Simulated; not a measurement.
**Zr2CCl2 MXene bilayer (AA) in a perpendicular field**

What dipole does a perpendicular field induce in the Zr2CCl2 MXene bilayer (AA)? A positive field points along +c.

Program: an electronic-structure code. Level of theory: plane-wave DFT, PBEsol-D3(BJ), built-in PAW, in the first sound run; inputs show where later runs differ. Results are calculated unless marked as measured.

## 1. Starting point

The cell holds 10 atoms: 4 Cl, 4 Zr and 2 C. Its edges and angles: a = 3.289 Å, b = 3.289 Å, c = 61.766 Å, α = 90.0°, β = 90.0°, γ = 120.0°. Regions: layer 1: Zr2CCl2 MXene, 5 atoms (2 Cl, 2 Zr and 1 C); layer 2: Zr2CCl2 MXene, 5 atoms (2 Cl, 2 Zr and 1 C). Vacuum lies along c.

## 2. Relaxing the slab

The starting cell is a guess, so the in-plane lattice and the atoms are relaxed first, with the slab cut off from its images along the normal.

input.yaml reads:

```yaml
crystal:
  lattice:
    - [3.289, 0.0, 0.0]
    - [-1.6445, 2.848357553, 0.0]
    - [0.0, 0.0, 61.7656770306]
  atoms:
    - { symbol: Cl, position: [0.3333333333, 0.6666666667, 0.3756131417] }
    - { symbol: Zr, position: [0.6666666667, 0.3333333333, 0.4042482603] }
    - { symbol: C, position: [0.0, 0.0, 0.4252591491] }
    - { symbol: Zr, position: [0.3333333333, 0.6666666667, 0.4462700379] }
    - { symbol: Cl, position: [0.6666666667, 0.3333333333, 0.4749051565] }
    - { symbol: Cl, position: [0.3333333333, 0.6666666667, 0.5250948435] }
    - { symbol: Zr, position: [0.6666666667, 0.3333333333, 0.5537299621] }
    - { symbol: C, position: [0.0, 0.0, 0.5747408509] }
    - { symbol: Zr, position: [0.3333333333, 0.6666666667, 0.5957517397] }
    - { symbol: Cl, position: [0.6666666667, 0.3333333333, 0.6243868583] }
  periodic: [true, true, false]
kpoints:
  mp_grid: { grid: [12, 12, 1] }
hamiltonian:
  xc: pbesol
  dispersion: d3bj
scf:
  occupations: { method: fermi_dirac, width: 0.05 }
  convergence: { dr2_threshold: 1.0e-09 }
relax:
  f_tol: 0.004
  max_steps: 90
  cell: {}
output:
  write_potential: true
  write_density: true
  volumetric_format: npy
```

Run with:

```bash
dft run input.yaml --threads 4 --pin off --max-ram 12288MiB --backend cpu --events-out ev --progress --plain --runs-dir out
```

Numbers of over 12 decimals in the logs are rounded to 6 here.

The log of the run:

```text
Warning: relax.cell: scf.convergence.dr2_threshold = 1e-9 eV is looser than the 1.55420063816e-10 eV advised for a relaxation that steers and ends on the stress (1e-10 eV for each atom of the cell: 10, times the square of relax.cell.stress_2d_tol = 0.05 N/m over 25.4 Å (the atoms' height at the walk's start and 5 Å past either face), 1.971e-2 GPa, over a crystal's default 0.05). What an SCF threshold leaves in a stress goes as its square root, and in the free energy as the threshold itself, and one threshold admits the most on a small cell: [figures from the program's tests cut] Set scf.convergence.dr2_threshold to 1.55420063816e-10 eV or tighter. [rest of the remark cut]
Engine: dft, x86_64-unknown-linux-gnu
Pseudopotentials: kind: paw
Pseudopotential: Cl, paw, valence charge 7, recommended cutoff 420 eV (normal), Cl.paw
Pseudopotential: Zr, paw, valence charge 12, recommended cutoff 420 eV (normal), Zr.paw
Pseudopotential: C, paw, valence charge 4, recommended cutoff 420 eV (normal), C.paw
Functional definition: PBEsol
  exchange = pbesol_x
  correlation = pbesol_c
Crystal: 10 atoms, lattice volume = 578.636 Å³
Basis set: ecut = 420 eV, 11499 PW (Γ), exchange–correlation on 48×48×864 points (8 copies of the dense FFT grid, shifted against one another)
Bands: 52, of which v1, the nominal top of the filled ones, is band 42 counted from 1 (41 counted from 0)
Symmetry: 12 space group operations
Space group: P-3m1 (ITA 164), of the structure as read, at distance tolerance 8.3e-5 Å
k-points: 19 of 144
Non-local potential: Cl, projectors of the file, l = 0: 2, l = 1: 2, l = 2: 2
Non-local potential: Zr, projectors of the file, l = 0: 3, l = 1: 2, l = 2: 2, l = 3: 2
Non-local potential: C, projectors of the file, l = 0: 2, l = 1: 2, l = 2: 1
PAW form: soft (Blöchl's): semilocal exchange-correlation on the pseudo side does not see the compensation charge
PAW frozen core: Cl, regenerated for the run's functional, and the local potential with it (the file was generated under x = pbe(κ = 0.804, μ = 0.219515), c = pbe(β = 0.066725))
PAW frozen core: Zr, regenerated for the run's functional, and the local potential with it (the file was generated under x = pbe(κ = 0.804, μ = 0.219515), c = pbe(β = 0.066725))
PAW frozen core: C, regenerated for the run's functional, and the local potential with it (the file was generated under x = pbe(κ = 0.804, μ = 0.219515), c = pbe(β = 0.066725))
PAW one-centre angular grid: Cl, 110 points (default); XC on 64 Gauss nodes
PAW one-centre angular grid: Zr, 590 points (default); XC on 64 Gauss nodes
PAW one-centre angular grid: C, 110 points (default); XC on 64 Gauss nodes
Initial density: superposition of atomic densities (neutral atoms: chi_scale 0, normalization atom), corrected by the library's trained network
Initial wavefunctions: pseudopotential atomic-orbital guess
Functional: x = pbesol(κ = 0.804, μ = 0.123457), c = pbesol(β = 0.046)
SCF iter   1: F=—  HF=-21269.490055 eV  |F-HF|=—  |Δ(HF+E_count)|=         —  Δρ=3.75e-3  dr2=4.40e-1  ethr=1.77e-3  ⟨swp⟩=12.1  Hψ=6173  notcnv=0  defer=11
preconditioner: auto → LDOS  [metal: Δε(μ)=0.071 eV  Ē_g=9.037 eV  σ=0.050 eV  W_gap=0.32  n_scr=38 (ndim 8)  ℏωp=11.1 eV  f_vac=0.696  D(μ)=3.20/eV (n_scr^D=18)  β→1.0]
SCF iter   2: F=—  HF=-21269.431984 eV  |F-HF|=—  |Δ(HF+E_count)|=   5.81e-2  Δρ=2.34e-3  dr2=7.26e-2  ethr=5.24e-4  ⟨swp⟩=3.9  Hψ=2018  notcnv=0  defer=64
SCF iter   3: F=—  HF=-21269.417395 eV  |F-HF|=—  |Δ(HF+E_count)|=   1.46e-2  Δρ=8.03e-4  dr2=7.37e-3  ethr=8.65e-5  ⟨swp⟩=3.4  Hψ=2106  notcnv=0  defer=64
SCF iter   4: F=—  HF=-21269.415675 eV  |F-HF|=—  |Δ(HF+E_count)|=   1.72e-3  Δρ=1.43e-4  dr2=1.46e-4  ethr=8.78e-6  ⟨swp⟩=3.3  Hψ=1991  notcnv=0  defer=64
SCF iter   5: F=—  HF=-21269.415688 eV  |F-HF|=—  |Δ(HF+E_count)|=   1.36e-5  Δρ=5.21e-5  dr2=1.51e-5  ethr=1.74e-7  ⟨swp⟩=3.5  Hψ=2197  notcnv=0  defer=64
SCF iter   6: F=—  HF=-21269.415697 eV  |F-HF|=—  |Δ(HF+E_count)|=   8.81e-6  Δρ=1.87e-5  dr2=2.15e-6  ethr=1.79e-8  ⟨swp⟩=3.1  Hψ=2098  notcnv=0  defer=64
SCF iter   7: F=—  HF=-21269.415718 eV  |F-HF|=—  |Δ(HF+E_count)|=   2.11e-5  Δρ=4.21e-6  dr2=6.61e-8  ethr=2.55e-9  ⟨swp⟩=3.0  Hψ=1853  notcnv=0  defer=64
SCF iter   8: F=—  HF=-21269.415719 eV  |F-HF|=—  |Δ(HF+E_count)|=   1.71e-7  Δρ=1.71e-6  dr2=2.42e-8  ethr=7.87e-11  ⟨swp⟩=3.5  Hψ=2413  notcnv=0  defer=64
SCF iter   9: F=-21269.415719 eV  HF=-21269.415719 eV  |F-HF|=9.89e-9  |Δ(HF+E_count)|=   1.09e-8  Δρ=4.25e-7  dr2=6.81e-10  ethr=1.19e-12  ⟨swp⟩=11.0  Hψ=9482  notcnv=0
SCF 1 converged in 9 iterations: F = -21269.415719 eV  dr2 = 6.81e-10
  greatest PAW one-centre occupation: 0.996 electrons in one spin orbital (limit 2), on the Zr atom at site 6 (counted from 0), in its partial waves of l = 0
relax step   1: F+E_penalty+E_count = -21269.41571859 eV  Δ(F+E_penalty+E_count) = +0.000e0 eV  max|allowed force component| = 1.573e0 eV/Å  Δτ_max = 0.0000 Å  P = +5.446 N/m  Ω = 578.636 Å³  fix = [c, alpha, beta]  reactions: c +0.000 N/m  (9 SCF iters, accepted)
Crystal: 10 atoms, lattice volume = 607.189 Å³
Basis set: ecut = 420 eV, 11991 PW (Γ), exchange–correlation on 48×48×864 points (8 copies of the dense FFT grid, shifted against one another)
Initial density: handed on by an earlier stage of this run
Initial wavefunctions: those handed on with the density
iter 1 solved again at ethr=4.12e-4 eV; its pass at ethr=3.10e-3 eV (dr2=3.46e-1 eV) is discarded
SCF iter   1: F=—  HF=-21269.566559 eV  |F-HF|=—  |Δ(HF+E_count)|=         —  Δρ=7.57e-3  dr2=3.63e-1  ethr=4.12e-4  ⟨swp⟩=3.4  Hψ=7162  notcnv=0
preconditioner: auto → LDOS  [insulator: Δε(μ)=0.149 eV  Ē_g=9.095 eV  σ=0.050 eV  W_gap=0.59  n_scr=38 (ndim 8)  ℏωp=10.9 eV  f_vac=0.705  D(μ)=1.18/eV (n_scr^D=10)  ε∞_Penn≈2.4  β→1.0]
SCF iter   2: F=—  HF=-21269.694637 eV  |F-HF|=—  |Δ(HF+E_count)|=   1.28e-1  Δρ=9.25e-3  dr2=8.79e-1  ethr=4.12e-4  ⟨swp⟩=5.5  Hψ=2498  notcnv=0  recentre
SCF iter   3: F=—  HF=-21269.488725 eV  |F-HF|=—  |Δ(HF+E_count)|=   2.06e-1  Δρ=2.71e-3  dr2=5.17e-2  ethr=4.12e-4  ⟨swp⟩=4.0  Hψ=2270  notcnv=0  defer=48
SCF iter   4: F=—  HF=-21269.481508 eV  |F-HF|=—  |Δ(HF+E_count)|=   7.22e-3  Δρ=5.62e-4  dr2=3.83e-3  ethr=6.16e-5  ⟨swp⟩=3.1  Hψ=1884  notcnv=0  defer=48
SCF iter   5: F=—  HF=-21269.480627 eV  |F-HF|=—  |Δ(HF+E_count)|=   8.80e-4  Δρ=2.32e-4  dr2=2.57e-4  ethr=4.56e-6  ⟨swp⟩=2.7  Hψ=1716  notcnv=0  defer=48
SCF iter   6: F=—  HF=-21269.480668 eV  |F-HF|=—  |Δ(HF+E_count)|=   4.04e-5  Δρ=9.91e-5  dr2=1.36e-4  ethr=3.06e-7  ⟨swp⟩=3.2  Hψ=2202  notcnv=0  defer=48
[...]
[... from here on, the SCF cycles and remarks between the steps are left out ...]
relax step   4: F+E_penalty+E_count = -21269.79619872 eV  Δ(F+E_penalty+E_count) = -2.407e-2 eV  max|allowed force component| = 1.105e-1 eV/Å  Δτ_max = 0.1846 Å  P = +0.207 N/m  Ω = 606.161 Å³  energy of the carried Pulay correction = -3.504e-3 eV  fix = [c, alpha, beta]  reactions: c +0.000 N/m  (11 SCF iters, accepted)
relax step   5: F+E_penalty+E_count = -21269.79824258 eV  Δ(F+E_penalty+E_count) = -2.044e-3 eV  max|allowed force component| = 7.674e-2 eV/Å  Δτ_max = 0.0705 Å  P = -0.031 N/m  Ω = 608.490 Å³  energy of the carried Pulay correction = -3.793e-3 eV  fix = [c, alpha, beta]  reactions: c -0.000 N/m  (9 SCF iters, accepted)
relax step   6: F+E_penalty+E_count = -21269.79993977 eV  Δ(F+E_penalty+E_count) = -1.697e-3 eV  max|allowed force component| = 7.071e-3 eV/Å  Δτ_max = 0.0240 Å  P = +0.036 N/m  Ω = 607.543 Å³  energy of the carried Pulay correction = -3.675e-3 eV  fix = [c, alpha, beta]  reactions: c +0.000 N/m  (8 SCF iters, accepted)
relax step   7: F+E_penalty+E_count = -21269.79995978 eV  Δ(F+E_penalty+E_count) = -2.000e-5 eV  max|allowed force component| = 4.343e-3 eV/Å  Δτ_max = 0.0045 Å  P = +0.012 N/m  Ω = 607.588 Å³  energy of the carried Pulay correction = -3.681e-3 eV  fix = [c, alpha, beta]  reactions: c +0.000 N/m  (7 SCF iters, accepted)
relax step   8: F+E_penalty+E_count = -21269.79996067 eV  Δ(F+E_penalty+E_count) = -8.865e-7 eV  max|allowed force component| = 3.557e-3 eV/Å  Δτ_max = 0.0005 Å  P = +0.008 N/m  Ω = 607.590 Å³  energy of the carried Pulay correction = -3.681e-3 eV  fix = [c, alpha, beta]  reactions: c +0.000 N/m  (5 SCF iters, accepted)
relax step   9: F+E_penalty+E_count = -21269.80465727 eV  Δ(F+E_penalty+E_count) = -4.697e-3 eV  max|allowed force component| = 3.559e-3 eV/Å  Δτ_max = 0.0000 Å  P = +0.079 N/m  Ω = 607.590 Å³  fix = [c, alpha, beta]  reactions: c +0.000 N/m  stress off target by 7.86e-2 N/m on what of the cell is left free  SCF on the basis re-selected at this cell (its energy is not comparable with the rows above)  (6 SCF iters)
relax step  10: F+E_penalty+E_count = -21269.80464249 eV  Δ(F+E_penalty+E_count) = +1.479e-5 eV  max|allowed force component| = 2.249e-4 eV/Å  Δτ_max = 0.0004 Å  P = +0.002 N/m  Ω = 607.792 Å³  energy of the carried Pulay correction = -2.407e-5 eV  fix = [c, alpha, beta]  reactions: c +0.000 N/m  (6 SCF iters, accepted)
iter 1 solved again at ethr=9.26e-8 eV; its pass at ethr=3.10e-3 eV (dr2=7.78e-5 eV) is discarded
SCF iter   1: F=—  HF=-21269.804667 eV  |F-HF|=—  |Δ(HF+E_count)|=         —  Δρ=9.73e-7  dr2=1.83e-9  ethr=9.26e-8  ⟨swp⟩=7.4  Hψ=11388  notcnv=0
eigensolver tolerance schedule: the retry pair's looser diagonalisation over-reported the residual by 42515.21 of it (diagonalisation noise at an unbounded share of the residual, at the tolerance the schedule requests for it); recorded, not acted on — ethr = c·dr2/N_el stays at c = 1.0e-1
preconditioner: auto → LDOS  [metal: Δε(μ)=0.119 eV  Ē_g=9.130 eV  σ=0.050 eV  W_gap=0.45  n_scr=38 (ndim 8)  ℏωp=10.9 eV  f_vac=0.709  D(μ)=2.29/eV (n_scr^D=16)  β→1.0]
SCF iter   2: F=—  HF=-21269.804671 eV  |F-HF|=—  |Δ(HF+E_count)|=   3.84e-6  Δρ=8.57e-7  dr2=4.77e-9  ethr=2.18e-12  ⟨swp⟩=7.1  Hψ=4902  notcnv=0
SCF iter   3: F=-21269.804671 eV  HF=-21269.804671 eV  |F-HF|=2.87e-10  |Δ(HF+E_count)|=   1.86e-9  Δρ=3.24e-7  dr2=3.00e-10  ethr=1.19e-12  ⟨swp⟩=16.3  Hψ=9503  notcnv=0
SCF 11 converged in 3 iterations: F = -21269.804671 eV  dr2 = 3.00e-10
relax step  11: F+E_penalty+E_count = -21269.80467097 eV  Δ(F+E_penalty+E_count) = -2.848e-5 eV  max|allowed force component| = 2.323e-4 eV/Å  Δτ_max = 0.0000 Å  P = +0.003 N/m  Ω = 607.792 Å³  fix = [c, alpha, beta]  reactions: c +0.000 N/m  stress off target by 2.65e-3 N/m on what of the cell is left free  SCF on the basis re-selected at this cell (its energy is not comparable with the rows above)  (3 SCF iters)
basis re-selected at this cell: Δ(F+E_penalty+E_count) = -2.848e-5 eV, ΔP = +0.000 N/m vs the last step (what re-selecting the basis moved, of the pressure what is left beyond the Pulay correction that the steps carried, after the strain that the cell walked since its last selection, with what the two solves' SCF thresholds leave and, on support functions, any second-order correction that the steps lacked; it is no m [...]
SCF converged after 3 iterations
Free energy (F): -21269.804671 eV
Harris-Foulkes:  -21269.804671 eV  (|F-HF|=2.87e-10)
Internal energy: -21269.784823 eV  (E = F + TS)
E sigma→0 (E₀):  -21269.794747 eV
Entropy (-TS):   -0.019848 eV (-1.985 meV/atom)
Fermi energy:    -4.260003 eV
--- Per-component energies (eV) ---
  E_band       = -1755.088300
  E_kinetic    = 2169.164510
  E_local      = -647555.745568  (includes V_loc(G=0)·N_el)
  E_nonlocal   = 490.876803
  E_hartree    = 322422.395020
  E_xc         = -1170.539080
  E_vxc        = -1378.106167  (∫ρ·V_xc dr)
  E_paw        = -14356.179541  (= ΣΔE_a)
  E_vpaw       = -326.066489  (= ΣTr[D̂ρ^β])
  E_aug_tail   = 0.000486  (compensation charges beyond the density's cutoff)
  E_ewald      = 316732.152162
  E_disp       = -2.928427  (pairwise vdW)
  E_core_change = 1.018811  (= ΣΔE_core)
  E_smearing   = -0.019848  (= −TS)
  E_closure    = -0.000000  (closes the sum)
  Σ components = -21269.804671   (vs F -21269.804671, Δ=0.00e0)
--- Forces (eV/Å), atoms counted from 1 ---
  atom   1  Cl     0.00000000     0.00000000     0.00006777
  atom   2  Zr    -0.00000000    -0.00000000    -0.00008026
  atom   3  C      0.00000000     0.00000000     0.00007565
  atom   4  Zr     0.00000000     0.00000000     0.00023232
  atom   5  Cl    -0.00000000    -0.00000000    -0.00017520
  atom   6  Cl     0.00000000     0.00000000     0.00017520
  atom   7  Zr     0.00000000    -0.00000000    -0.00023232
  atom   8  C      0.00000000    -0.00000000    -0.00007565
  atom   9  Zr     0.00000000     0.00000000     0.00008026
  atom  10  Cl    -0.00000000    -0.00000000    -0.00006777
  max |Σ_I F_I| component: 2.80e-17 eV/Å
--- 2D stress c σ (N/m, compression-positive) ---
        0.002655       0.000000      -0.000000
        0.000000       0.002655       0.000000
       -0.000000       0.000000       0.000000
  P = ½ c Tr σ = 0.0027 N/m
--- Band table (eV; the first three rows and the last of 19) ---
  k-point 0: bands = [... 38 lower, -6.8722, -6.8722, -4.2055, -4.2055, -4.1990, -4.1990, -3.8245, -3.8023, ... 6 higher]
  k-point 1: bands = [... 38 lower, -6.9937, -6.9543, -4.4244, -4.4136, -4.0474, -4.0378, -3.7531, -3.7093, ... 6 higher]
  k-point 2: bands = [... 38 lower, -7.1308, -7.0952, -4.9801, -4.9487, -3.6212, -3.6077, -3.5481, -3.4571, ... 6 higher]
  k-point 18: bands = [... 38 lower, -7.2635, -7.2585, -3.7557, -3.6093, -3.1979, -3.1979, -3.1828, -3.1828, ... 6 higher]
  the weakly bound empty levels are not read free of the cell's end (no_gap_told)
--- Relaxed structure (9 steps of the walk, 9 accepted, 2 SCFs on fresh bases) ---
  F+E_penalty+E_count = -21269.80467097 eV   max|allowed force component| = 2.323e-4 eV/Å   (the final SCF, on the basis selected at the relaxed cell)
  cell:  # Å, volume = 607.7917 Å³
    - [3.370843, 0.0, 0]
    - [-1.685421, 2.919235, 0]
    - [0, 0, 61.7656770306]
  atoms:
    - { symbol: Cl, position: [0.333333, 0.666667, 0.381365] }
    - { symbol: Zr, position: [0.666667, 0.333333, 0.410049] }
    - { symbol: C, position: [9.935687101931103e-18, 0, 0.429386] }
    - { symbol: Zr, position: [0.333333, 0.666667, 0.448739] }
    - { symbol: Cl, position: [0.666667, 0.333333, 0.477234] }
    - { symbol: Cl, position: [0.333333, 0.666667, 0.522766] }
    - { symbol: Zr, position: [0.666667, 0.333333, 0.551261] }
    - { symbol: C, position: [-9.935687101931103e-18, 0, 0.570614] }
    - { symbol: Zr, position: [0.333333, 0.666667, 0.589951] }
    - { symbol: Cl, position: [0.666667, 0.333333, 0.618635] }
```

Wall time 1.8 min (4 threads of Intel Xeon Platinum 8375C at 2.90GHz (Ice Lake), shared host); peak memory 1.6 GiB; 6.7 min of CPU time.

Step by step:

| step | energy less that of the first step (eV) | largest force component (eV/Å) | volume (Å³) |
| --- | --- | --- | --- |
| 1 | 0.0000 | 1.5732 | 578.64 |
| 2 | -0.0649 | 2.1609 | 607.19 |
| 3 | -0.3564 | 0.3235 | 601.12 |
| 4 | -0.3805 | 0.1105 | 606.16 |
| 5 | -0.3825 | 0.0767 | 608.49 |
| 6 | -0.3842 | 0.0071 | 607.54 |
| 7 | -0.3842 | 0.0043 | 607.59 |
| 8 | -0.3842 | 0.0036 | 607.59 |
| 9* | -0.3889 | 0.0036 | 607.59 |
| 10 | -0.3889 | 0.0002 | 607.79 |
| 11* | -0.3890 | 0.0002 | 607.79 |

Relaxation steps marked * repeat the geometry before them on a plane-wave basis chosen anew for their cell, so energy and pressure can jump there.

The run keeps the 12 symmetry operations that it works with, so distortions that break them were not tested.

| cell as run | before | after | change |
| --- | --- | --- | --- |
| a (Å) | 3.289 | 3.371 | +2.5 % |
| b (Å) | 3.289 | 3.371 | +2.5 % |

The atoms that moved most (Å, along periodic axes as changes of fractional coordinates times the final cell, across vacuum about the mean position):

| atom | dx | dy | dz | length |
| --- | --- | --- | --- | --- |
| Zr9 | 0.000 | 0.000 | -0.358 | 0.358 |
| Zr2 | 0.000 | 0.000 | 0.358 | 0.358 |
| Cl1 | 0.000 | 0.000 | 0.355 | 0.355 |
| Cl10 | 0.000 | 0.000 | -0.355 | 0.355 |
| C3 | 0.000 | 0.000 | 0.255 | 0.255 |
| C8 | 0.000 | 0.000 | -0.255 | 0.255 |
| Zr4 | 0.000 | 0.000 | 0.152 | 0.152 |
| Zr7 | 0.000 | 0.000 | -0.152 | 0.152 |

Numbers from this step:

```
energy at zero smearing : -21269.7947 eV
```

The lattice constant a goes from 3.289 to 3.371 Å.

(Part 1 of 4 ends here.)

[Logs are printed without paths, hosts, clocks, repeated set-up lines and the standing remarks that a program may print on its own settings, such as how far it seeks lower states.]

[Hosts, paths, dates, database ids (printed as entryN), source tags and the programs' standing remarks are cut or masked in the printed files.]

[Maps of the electrostatic potential energy from the program leave out the sawtooth potential of an applied field or a dipole correction, so their vacuum need not be flat; planar profiles and work functions include it.]
